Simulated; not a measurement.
## SiTe2 (model cell, started as rutile), mode at Γ of 43.7i cm⁻¹, pattern of space group no. 58: energy from the parent against largest atomic shift, fitted and tested on a withheld row

System: SiTe2 (model cell, started as rutile), mode at Γ of 43.7i cm⁻¹, pattern of space group no. 58, 2 Si and 4 Te in the cell. Cell as run: a = 6.484, b = 6.484, c = 4.022 Å, angles 90.0, 90.0, 90.0°, 6 atoms. From the study “SiTe2 (model cell, started as rutile): following an unstable mode”.

Method: DFT r2SCAN, scalar-relativistic, plane waves, PAW. Settings shared by all rows: cutoff 500 eV, Methfessel-Paxton occupations, smearing width 0.2 eV. Each path keeps the symmetry of its pattern, so a lower phase may lie along a pattern not tried. Spin-orbit coupling is left out, which can matter for the heavy elements here. The starting cell was built on a prototype and not taken from a measurement, so the phase need not exist.

The table, with one value held back:

| largest atomic shift (Å) | energy from the parent (meV/atom) |
| --- | --- |
| 0 | 0.00 |
| 0.04 | -0.48 |
| 0.08 | -1.94 |
| 0.14 | -5.80 |
| 0.22 | ? |
| 0.32 | -22.15 |
| 0.45 | -29.78 |
| 0.6 | -26.74 |

Q: What energy from the parent should the row at largest atomic shift = 0.22 Å hold? Fit a suitable law to the other rows.

**Law.** Measured from the parent, where it is zero, the energy is expanded in even powers of the amplitude, as for a mode whose two signs are alike. In symbols, E = c2 u² + c4 u⁴ + c6 u⁶, with energy from the parent in meV/atom.

**Fit.** Least squares on 6 rows gives c2 = -307.725, c4 = 981.137 and c6 = -924.153.

| largest atomic shift (Å) | computed | fit | computed − fit |
| --- | --- | --- | --- |
| 0.04 | -0.48 | -0.490 | 0.010 |
| 0.08 | -1.94 | -1.929 | -0.011 |
| 0.14 | -5.80 | -5.661 | -0.139 |
| 0.32 | -22.15 | -22.215 | 0.065 |
| 0.45 | -29.78 | -29.756 | -0.024 |
| 0.6 | -26.74 | -26.743 | 0.003 |

The quadratic term is negative, so the parent is unstable along this mode; the fit's minimum lies at u = 0.484 Å, 30.1 meV/atom down.

**Prediction.** At largest atomic shift = 0.22 Å the law predicts -12.700 meV/atom. The computed value is -12.92 meV/atom, 0.220 below the prediction (1.7 % of it). The row lies between fitted rows, so this is an interpolation. The miss is 3.5 times the rms residual of the fit, 0.064.

Wall times in the study that this comes from, which may hold more runs than are used here (r2SCAN, SiTe2, 6 atoms, cutoff 500 eV), all on 8 threads of Arm Neoverse N1, shared host:

| run | k-mesh | runs | wall time |
| --- | --- | --- | --- |
| SCF | 4×4×6 | 1 | 6.2 s |
| cell relaxation | 4×4×6 | 1 | 23 s |
| cell relaxation | 6×6×10 | 1 | 61 s |
| cell relaxation | 6×6×12 | 2 | 68 s to 11 min each |
| SCF | 6×6×12 | 32 | 13 to 56 s each |
| DFPT phonons | 6×6×12 | 1 | 14 min |
| cell relaxation | 8×4×6 | 1 | 98 s |
| DFPT phonons | 8×4×6 | 1 | 26 min |

[Hosts, paths, dates, database ids (printed as entryN), source tags and the programs' standing remarks are cut or masked in the printed files.]
